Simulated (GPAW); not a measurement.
# C5 chain between two Nb chains: current against bias, fitted and tested on a withheld row

System: C5 chain between two Nb chains, 16 Nb and 5 C in the cell. Cell as run: a = 9.000, b = 9.000, c = 43.849 Å, angles 90.0, 90.0, 90.0°, 21 atoms. From the study “Ballistic transport through a C5 chain between two Nb chains, from relaxation to T(E)”.

Method: GPAW LCAO, PAW setups; relaxation of the junction within the symmetry of its start, lead ends held; GPAW LCAO, PAW setups; Landauer transmission from Green's functions with principal layers (ASE), zero bias (GPAW 26.7.0). Settings shared by all rows: DZP basis, PBE, grid spacing 0.2 Å, smearing width 0.1 eV, energies (-2, 2, 0.025) eV, broadening 0.0001 eV, 1×1×2 SCF mesh, 10 k-points along the leads, period 11.75 Å, temperature 300 K, carbon atoms 5. The leads kept an estimated spacing and the cell its length, so the junction may be under some tension or compression. The geometry comes from the orbital basis, which tends to overbind, and kept the symmetry of the start, so a structure of lower symmetry may lie lower. The run had no spin polarisation, so a magnetic state, which chains and small molecules with open shells often have, wasn't tested. The currents use the zero-bias T(E) throughout, which holds only while the bias is small against the distance to the nearest feature.

Current through one cell, from the zero-bias transmission. not self-consistent under bias; the bias window is split evenly.

Computed values, one withheld:

```csv
bias (V),current (μA)
0.1,15.3
0.2,30.5
0.5,?
1,132.5
1.5,174.9
2,205.0
```

Q: What current should the row at bias = 0.5 V hold? Fit a suitable law to the other rows.

**Law.** With a transmission fixed at zero bias and a window split evenly, the current is odd in the bias: the first term is the conductance and the next ones follow the change of the transmission across the window. In symbols, I = c1 V + c3 V³ + c5 V⁵, with current in μA.

**Fit.** Least squares on 5 rows gives c1 = 149.9, c3 = -18.73 and c5 = 1.7211.

```csv
bias (V),computed,fit,computed − fit
0.1,15.3,14.97,0.33
0.2,30.5,29.83,0.67
1,132.5,132.89,-0.39
1.5,174.9,174.71,0.19
2,205.0,205.04,-0.04
```

In this fit the linear term is a conductance of 1.93 G₀ (G₀ = 77.48 μS).

**Prediction.** At bias = 0.5 V the law predicts 72.66 μA. The computed value is 73.6 μA, 0.94 above the prediction (1.3 % of it). The row lies between fitted rows, so this is an interpolation. The miss is 2.4 times the rms residual of the fit, 0.39.

Measured cost: 6.3 min on 1 thread of Arm Neoverse V1, shared host (GPAW, transmission, PBE, LCAO, Nb16C5, 21 atoms, k-mesh 1×1×2, basis dzp, transverse mesh 1×1).

[Logs are printed without paths, hosts, clocks, repeated set-up lines and the standing remarks that a program may print on its own settings, such as how far it seeks lower states.]

[Hosts, paths, dates, database ids (printed as entryN), source tags and the programs' standing remarks are cut or masked in the printed files.]
